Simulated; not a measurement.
# InTe2 (built on the sites of a database entry of BiO2): following an unstable mode, part 2 of 3

Wanted: the energy along a soft mode of InTe2 (built on the sites of a database entry of BiO2) and the structure at the end.

DFT PBE+D3(BJ), scalar-relativistic, plane waves, PAW.

So far, highest frequency on the path or at a solved wavevector (cm⁻¹): step 2 (the dispersion) 103. Also lowest frequency on the path (cm⁻¹): step 2 -89.7.

The structure was built from a prototype and need not be the compound's stable phase.

## (5) Energy along the mode, all amplitudes (two of the runs are shown above)

An imaginary frequency means negative curvature, so the energy should fall and then rise again as anharmonic terms take over.

Numbers from this step:

- depth at the lowest point sampled: 79.59 meV/atom
- largest atomic shift at that point: 0.45 Å

Energy from the parent against largest atomic shift:

```
largest atomic shift (Å)  energy from the parent (meV/atom)
                   0.000                                  0
                   0.040                              -2.34
                   0.080                              -8.44
                   0.140                              -21.8
                   0.220                              -42.2
                   0.320                              -64.4
                   0.450                              -79.6
                   0.600                              -67.5
```

Displacement at unit largest shift by atom:

```
atom  x (Å)  y (Å)  z (Å)  size
 In1   0.00   0.00   0.00  0.00
 In2   0.00   0.00   0.00  0.00
 Te3  -1.00   0.00   0.00  1.00
 Te4   1.00   0.00   0.00  1.00
 Te5  -1.00   0.00   0.00  1.00
 Te6   1.00   0.00   0.00  1.00
```

The lowest of the steps tried is at 0.45 Å, 79.6 meV/atom below the parent; the bottom of the well need not coincide with a step.

## (6) Relaxation from the frozen mode

Starting from the lowest point found, all atoms and the cell are let go, so that strain and other modes of the same symmetry can join in.

input.yaml

```yaml
crystal:
  lattice:
    - [0.0, -3.6246535423, -3.6246535423]
    - [0.0, 3.6246535423, -3.6246535423]
    - [7.2493070846, 0.0, 0.0]
  atoms:
    - { symbol: In, position: [0.5, 0.5, 0.5] }
    - { symbol: In, position: [0.0, 0.0, 0.0] }
    - { symbol: Te, position: [1.0, 0.5, 0.1879251017] }
    - { symbol: Te, position: [0.5, 0.0, 0.8120748983] }
    - { symbol: Te, position: [0.0, 0.5, 0.6879251017] }
    - { symbol: Te, position: [0.5, 0.0, 0.3120748983] }
kpoints:
  mp_grid: { grid: [8, 8, 6] }
hamiltonian:
  xc: pbe
  dispersion: d3bj
scf:
  occupations: { method: methfessel_paxton, width: 0.2 }
output:
  forces: true
  stress: true
  eigenvalues: true
relax:
  adjacent_minimum: "off"
  f_tol: 0.002
  max_steps: 120
  cell: { stress_tol: 0.03 }
```

Started as:

```bash
$ dft run input.yaml --threads 8 --pin off --max-ram 14336MiB --backend cpu --events-out ev --progress --plain --runs-dir out
```

Numbers of over 12 decimals in the logs are rounded to 6 here.

The log of the run:

```text
[...]
Crystal: 6 atoms, lattice volume = 190.484 Å³
Basis set: ecut = 420 eV, 3705 PW (Γ), exchange–correlation on 72×72×100 points (8 copies of the dense FFT grid, shifted against one another)
Bands: 54, of which v1, the nominal top of the filled ones, is band 45 counted from 1 (44 counted from 0)
Symmetry: 16 space group operations
[...]
k-points: 60 of 384
[...]
SCF iter   1: F=—  HF=-39117.336893 eV  |F-HF|=—  |Δ(HF+E_count)|=         —  Δρ=1.64e-3  dr2=7.94e-3  ethr=1.77e-3  ⟨swp⟩=7.5  Hψ=12785  notcnv=0
[...]
SCF iter   6: F=-39117.331959 eV  HF=-39117.331959 eV  |F-HF|=2.34e-8  |Δ(HF+E_count)|=   1.56e-7  S|Δr|=    0.00e0  Δρ=6.09e-6  dr2=7.10e-8  ethr=1.11e-10  ⟨swp⟩=9.6  Hψ=17448  notcnv=0
SCF 1 converged in 6 iterations: F = -39117.331959 eV  dr2 = 7.10e-8
[...]
relax step   1: F+E_penalty+E_count = -39117.33195942 eV  Δ(F+E_penalty+E_count) = +0.000e0 eV  max|allowed force component| = 6.662e-2 eV/Å  Δτ_max = 0.0000 Å  P = +0.482 GPa  Ω = 190.484 Å³  (6 SCF iters, dr2 threshold 1.00e-7 eV, accepted)
Crystal: 6 atoms, lattice volume = 193.909 Å³
Basis set: ecut = 420 eV, 3783 PW (Γ), exchange–correlation on 72×72×100 points (8 copies of the dense FFT grid, shifted against one another)
[...]
iter 1 solved again at ethr=1.29e-5 eV; its pass at ethr=3.10e-3 eV (dr2=1.16e-2 eV) is discarded
[...]
SCF iter   5: F=-39117.397912 eV  HF=-39117.397912 eV  |F-HF|=1.86e-7  |Δ(HF+E_count)|=   4.19e-6  S|Δr|=    0.00e0  Δρ=1.14e-5  dr2=2.51e-7  ethr=6.67e-10  ⟨swp⟩=5.9  Hψ=15776  notcnv=0
SCF 2 converged in 5 iterations: F = -39117.397912 eV  dr2 = 2.51e-7
[...]
relax step   2: F+E_penalty+E_count = -39117.39791241 eV  Δ(F+E_penalty+E_count) = -6.595e-2 eV  max|allowed force component| = 4.132e-2 eV/Å  Δτ_max = 0.0451 Å  P = -0.309 GPa  Ω = 193.909 Å³  energy of the carried Pulay correction = -6.719e-4 eV  (5 SCF iters, dr2 threshold 6.00e-7 eV, accepted)
Crystal: 6 atoms, lattice volume = 192.524 Å³
Basis set: ecut = 420 eV, 3767 PW (Γ), exchange–correlation on 72×72×100 points (8 copies of the dense FFT grid, shifted against one another)
[...]
SCF iter   5: F=-39117.601848 eV  HF=-39117.601848 eV  |F-HF|=2.88e-8  |Δ(HF+E_count)|=   1.67e-6  S|Δr|=    0.00e0  Δρ=1.34e-5  dr2=2.70e-7  ethr=6.67e-10  ⟨swp⟩=6.0  Hψ=16466  notcnv=0
SCF 3 converged in 5 iterations: F = -39117.601848 eV  dr2 = 2.70e-7
relax step   3: F+E_penalty+E_count = -39117.60184786 eV  Δ(F+E_penalty+E_count) = -2.039e-1 eV  max|allowed force component| = 3.380e-2 eV/Å  Δτ_max = 0.0412 Å  P = -0.199 GPa  Ω = 192.524 Å³  energy of the carried Pulay correction = -4.026e-4 eV  (5 SCF iters, dr2 threshold 6.00e-7 eV, accepted)
[... from here on, the SCF cycles and remarks between the steps are left out ...]
relax step   4: F+E_penalty+E_count = -39117.86709345 eV  Δ(F+E_penalty+E_count) = -2.652e-1 eV  max|allowed force component| = 9.431e-2 eV/Å  Δτ_max = 0.0202 Å  P = +0.283 GPa  Ω = 189.406 Å³  energy of the carried Pulay correction = +2.157e-4 eV  (5 SCF iters, dr2 threshold 6.00e-7 eV, accepted)
relax step   5: F+E_penalty+E_count = -39118.09215011 eV  Δ(F+E_penalty+E_count) = -2.251e-1 eV  max|allowed force component| = 7.278e-2 eV/Å  Δτ_max = 0.0579 Å  P = +0.858 GPa  Ω = 188.635 Å³  energy of the carried Pulay correction = +3.713e-4 eV  (6 SCF iters, dr2 threshold 6.00e-7 eV, accepted)
relax step   6: F+E_penalty+E_count = -39118.02573606 eV  Δ(F+E_penalty+E_count) = +6.641e-2 eV  max|allowed force component| = 7.450e-2 eV/Å  Δτ_max = 0.0194 Å  P = -0.796 GPa  Ω = 199.788 Å³  energy of the carried Pulay correction = -1.780e-3 eV  (5 SCF iters, dr2 threshold 6.00e-7 eV, rejected (line search))
relax step   7: F+E_penalty+E_count = -39118.12536529 eV  Δ(F+E_penalty+E_count) = -3.322e-2 eV  max|allowed force component| = 3.972e-2 eV/Å  Δτ_max = 0.0460 Å  P = -0.346 GPa  Ω = 194.602 Å³  energy of the carried Pulay correction = -8.055e-4 eV  (8 SCF iters, accepted)
relax step   8: F+E_penalty+E_count = -39118.12778144 eV  Δ(F+E_penalty+E_count) = -2.416e-3 eV  max|allowed force component| = 4.190e-2 eV/Å  Δτ_max = 0.0600 Å  P = +0.106 GPa  Ω = 193.355 Å³  energy of the carried Pulay correction = -5.646e-4 eV  (5 SCF iters, dr2 threshold 6.00e-7 eV, accepted)
relax step   9: F+E_penalty+E_count = -39118.12987508 eV  Δ(F+E_penalty+E_count) = -2.094e-3 eV  max|allowed force component| = 3.034e-3 eV/Å  Δτ_max = 0.0273 Å  P = -0.008 GPa  Ω = 193.628 Å³  energy of the carried Pulay correction = -6.175e-4 eV  (6 SCF iters, dr2 threshold 1.10e-7 eV, accepted)
relax step  10: F+E_penalty+E_count = -39118.12991936 eV  Δ(F+E_penalty+E_count) = -4.428e-5 eV  max|allowed force component| = 1.654e-4 eV/Å  Δτ_max = 0.0030 Å  P = +0.000 GPa  Ω = 193.538 Å³  energy of the carried Pulay correction = -6.001e-4 eV  (5 SCF iters, dr2 threshold 5.75e-10 eV, accepted)
relax step  11: F+E_penalty+E_count = -39118.13359877 eV  Δ(F+E_penalty+E_count) = -3.679e-3 eV  max|allowed force component| = 1.261e-4 eV/Å  Δτ_max = 0.0000 Å  P = +0.030 GPa  Ω = 193.538 Å³  stress off target by 5.81e-2 GPa  SCF on the basis re-selected at this cell (its energy is not comparable with the rows above)  (6 SCF iters)
relax step  12: F+E_penalty+E_count = -39118.13361567 eV  Δ(F+E_penalty+E_count) = -1.690e-5 eV  max|allowed force component| = 1.098e-4 eV/Å  Δτ_max = 0.0010 Å  P = +0.003 GPa  Ω = 193.707 Å³  energy of the carried Pulay correction = -3.259e-5 eV  (4 SCF iters, dr2 threshold 8.44e-9 eV, accepted)
[...]
SCF iter   1: F=—  HF=-39118.133734 eV  |F-HF|=—  |Δ(HF+E_count)|=         —  Δρ=2.01e-6  dr2=2.97e-9  ethr=3.00e-7  ⟨swp⟩=3.2  Hψ=21018  notcnv=0
eigensolver tolerance schedule: the retry pair's looser diagonalisation over-reported the residual by 90974.39 of it (diagonalisation noise at an unbounded share of the residual, at the tolerance the schedule requests for it); recorded, not acted on — ethr = c·dr2/N_el stays at c = 1.0e-1
[...]
SCF iter   2: F=—  HF=-39118.133651 eV  |F-HF|=—  |Δ(HF+E_count)|=   8.27e-5  S|Δr|=    0.00e0  Δρ=1.49e-6  dr2=2.82e-9  ethr=3.30e-12  ⟨swp⟩=4.0  Hψ=9152  notcnv=0
[...]
SCF iter   4: F=-39118.133651 eV  HF=-39118.133651 eV  |F-HF|=7.28e-12  |Δ(HF+E_count)|=  3.64e-11  S|Δr|=    0.00e0  Δρ=1.16e-7  dr2=1.81e-11  ethr=1.00e-12  ⟨swp⟩=7.9  Hψ=17779  notcnv=0
SCF 13 converged in 4 iterations: F = -39118.133651 eV  dr2 = 1.81e-11
relax step  13: F+E_penalty+E_count = -39118.13365105 eV  Δ(F+E_penalty+E_count) = -3.538e-5 eV  max|allowed force component| = 1.126e-4 eV/Å  Δτ_max = 0.0000 Å  P = +0.003 GPa  Ω = 193.707 Å³  stress off target by 3.76e-3 GPa  SCF on the basis re-selected at this cell (its energy is not comparable with the rows above)  (4 SCF iters)
[...]
SCF converged after 4 iterations
[...]
Free energy (F): -39118.133651 eV
[...]
Internal energy: -39118.138959 eV  (E = F + TS)
E sigma→0 (E₀):  -39118.134978 eV
Entropy (-TS):   0.005308 eV (0.885 meV/atom)
Fermi energy:    8.281064 eV
Step filling:    the computed levels leave a gap of 0.0107 eV = 0.1 smearing widths at the electron count; against every level under it full and every level over it empty, smearing changes F+E_penalty+E_count by +1.140 meV and its σ→0 estimate by -0.187 meV
[...]
--- Forces (eV/Å), atoms counted from 1 ---
  atom   1  In    -0.00000000     0.00000000     0.00000000
  atom   2  In     0.00000000     0.00000000     0.00000000
  atom   3  Te    -0.00011262    -0.00000000     0.00000000
  atom   4  Te     0.00011262     0.00000000     0.00000000
  atom   5  Te    -0.00011262    -0.00000000    -0.00000000
  atom   6  Te     0.00011262     0.00000000     0.00000000
  max |Σ_I F_I| component: 8.67e-18 eV/Å
--- Stress (GPa, compression-positive) ---
        0.002419       0.000000       0.000000
        0.000000       0.003765       0.000000
        0.000000       0.000000       0.003765
  P = ⅓ Tr σ = 0.0033 GPa (0.033 kbar)
--- Band table (eV; the first three rows and the last of 60) ---
  k-point 0: bands = [... 41 lower, 5.9861, 7.3968, 7.3968, 8.0079, 8.0079, 10.3341, 11.6024, 11.9289, ... 5 higher]
  k-point 1: bands = [... 41 lower, 5.9693, 7.1490, 7.1490, 8.1364, 8.1364, 9.9263, 11.1865, 11.2087, ... 5 higher]
  k-point 2: bands = [... 41 lower, 6.4081, 7.0962, 7.0962, 8.0085, 8.0085, 8.6455, 9.6591, 10.3875, ... 5 higher]
  k-point 59: bands = [... 41 lower, 7.0806, 7.8488, 7.8488, 8.1931, 8.1931, 11.0029, 11.0029, 11.6580, ... 5 higher]
--- Relaxed structure (11 steps of the walk, 10 accepted, 2 SCFs on fresh bases) ---
  F+E_penalty+E_count = -39118.13365105 eV   max|allowed force component| = 1.126e-4 eV/Å   (the final SCF, on the basis selected at the relaxed cell)
  cell:  # Å, volume = 193.7072 Å³
    - [0, -3.991749, -3.991749]
    - [0, 3.991749, -3.991749]
    - [6.078400, 0, 0.0]
  atoms:
    - { symbol: In, position: [0.5, 0.5, 0.5] }
    - { symbol: In, position: [0, 0, 1.595300493994294e-19] }
    - { symbol: Te, position: [1.0, 0.500000, 0.154678] }
    - { symbol: Te, position: [0.5, 0.0, 0.845322] }
    - { symbol: Te, position: [0.0, 0.5, 0.654678] }
    - { symbol: Te, position: [0.5, 0.0, 0.345322] }
```

Wall time 68 s (8 threads of Intel Xeon Platinum 8488C (Sapphire Rapids), shared host); peak memory 1.2 GiB; 8.2 min of CPU time.

The steps of the relaxation:

```
step  energy less that of the first step (eV)  largest force component (eV/Å)  pressure (GPa)  volume (Å³)
   1                                   0.0000                          0.0666            0.48       190.48
   2                                  -0.0660                          0.0413           -0.31       193.91
   3                                  -0.2699                          0.0338           -0.20       192.52
   4                                  -0.5351                          0.0943            0.28       189.41
   5                                  -0.7602                          0.0728            0.86       188.64
   6                                  -0.6938                          0.0745           -0.80       199.79
   7                                  -0.7934                          0.0397           -0.35       194.60
   8                                  -0.7958                          0.0419            0.11       193.36
   9                                  -0.7979                          0.0030           -0.01       193.63
  10                                  -0.7980                          0.0002            0.00       193.54
 11*                                  -0.8016                          0.0001            0.03       193.54
  12                                  -0.8017                          0.0001            0.00       193.71
 13*                                  -0.8017                          0.0001            0.00       193.71
```

Relaxation steps marked * repeat the geometry before them on a plane-wave basis chosen anew for their cell, so energy and pressure can jump there. Relaxation step 6 was tried and not accepted.

The run keeps the 16 symmetry operations that it works with, so distortions that break them were not tested.

```
     cell as run  before  after   change
           a (Å)   5.126  5.645  +10.1 %
           b (Å)   5.126  5.645  +10.1 %
           c (Å)   7.249  6.078  -16.2 %
volume (Å³/atom)   31.75  32.28   +1.7 %
```

The atoms that moved most (Å, as changes of fractional coordinates times the final cell):

```
atom      dx     dy     dz  length
 Te5  -0.202  0.000  0.000   0.202
 Te3  -0.202  0.000  0.000   0.202
 Te6   0.202  0.000  0.000   0.202
 Te4   0.202  0.000  0.000   0.202
```

This step gave:

| Quantity | Value |
| --- | --- |
| pressure | 0.003316 GPa |
| volume per atom | 32.28 Å³ |

The distorted start has space group P4_2/nmc; the relaxation ends in P4_2/nmc.

## (7) The new phase in its own primitive cell

The relaxed structure is symmetrised, reduced to its primitive cell and relaxed tightly, as its phonons need.

input.yaml, the sections that differ from step 6:

```yaml
crystal:
  lattice:
    - [5.645185554, 0.0, 0.0]
    - [0.0, 5.645185554, 0.0]
    - [0.0, 0.0, 6.0784004258]
  atoms:
    - { symbol: In, position: [0.5, 0.5, 0.5] }
    - { symbol: In, position: [0.0, 0.0, 0.0] }
    - { symbol: Te, position: [0.0, 0.5, 0.154678252] }
    - { symbol: Te, position: [0.5, 0.0, 0.845321748] }
    - { symbol: Te, position: [0.0, 0.5, 0.654678252] }
    - { symbol: Te, position: [0.5, 0.0, 0.345321748] }
kpoints:
  mp_grid: { grid: [6, 6, 6] }
relax:
  adjacent_minimum: "off"
  f_tol: 0.001
  max_steps: 60
  cell: { stress_tol: 0.01 }
# hamiltonian, scf, output: as in step 6
```

The log of the run:

```text
[...]
Crystal: 6 atoms, lattice volume = 193.707 Å³
Basis set: ecut = 420 eV, 3785 PW (Γ), exchange–correlation on 80×80×90 points (8 copies of the dense FFT grid, shifted against one another)
Bands: 54, of which v1, the nominal top of the filled ones, is band 45 counted from 1 (44 counted from 0)
Symmetry: 16 space group operations
[...]
k-points: 40 of 216
[...]
cell:  # Å, volume = 193.4422 Å³
    - [5.640784, 0, 0.0]
    - [0, 5.640784, 0.0]
    - [0.0, 0.0, 6.079561]
  atoms:
    - { symbol: In, position: [0.500000, 0.500000, 0.500000] }
    - { symbol: In, position: [0, 0, 0] }
    - { symbol: Te, position: [0, 0.500000, 0.153917] }
    - { symbol: Te, position: [0.500000, 0, 0.846083] }
    - { symbol: Te, position: [0, 0.500000, 0.653917] }
    - { symbol: Te, position: [0.500000, 0, 0.346083] }
[key lines of the parts left out:]
SCF converged after 5 iterations
Free energy (F): -39118.155160 eV
Fermi energy:    8.305893 eV
P = ⅓ Tr σ = -0.0024 GPa (-0.024 kbar)
```

Run time: 14 s. Hardware: 8 threads; peak memory 1 GiB; 99 s of CPU time.

Little changed from the start: no atom moved by 0.005 Å and no cell edge by 0.1 %.

This step gave:

- pressure: -0.002388 GPa
- volume per atom: 32.24 Å³

The largest force component left is 0.043 meV/Å and the pressure is -0.002 GPa, within the tolerances set. The cell now holds 32.24 Å³/atom.

[end of part 2 of 3]

[Logs are printed without paths, hosts, clocks, repeated set-up lines and the standing remarks that a program may print on its own settings, such as how far it seeks lower states.]

[Hosts, paths, dates, database ids (printed as entryN), source tags and the programs' standing remarks are cut or masked in the printed files.]
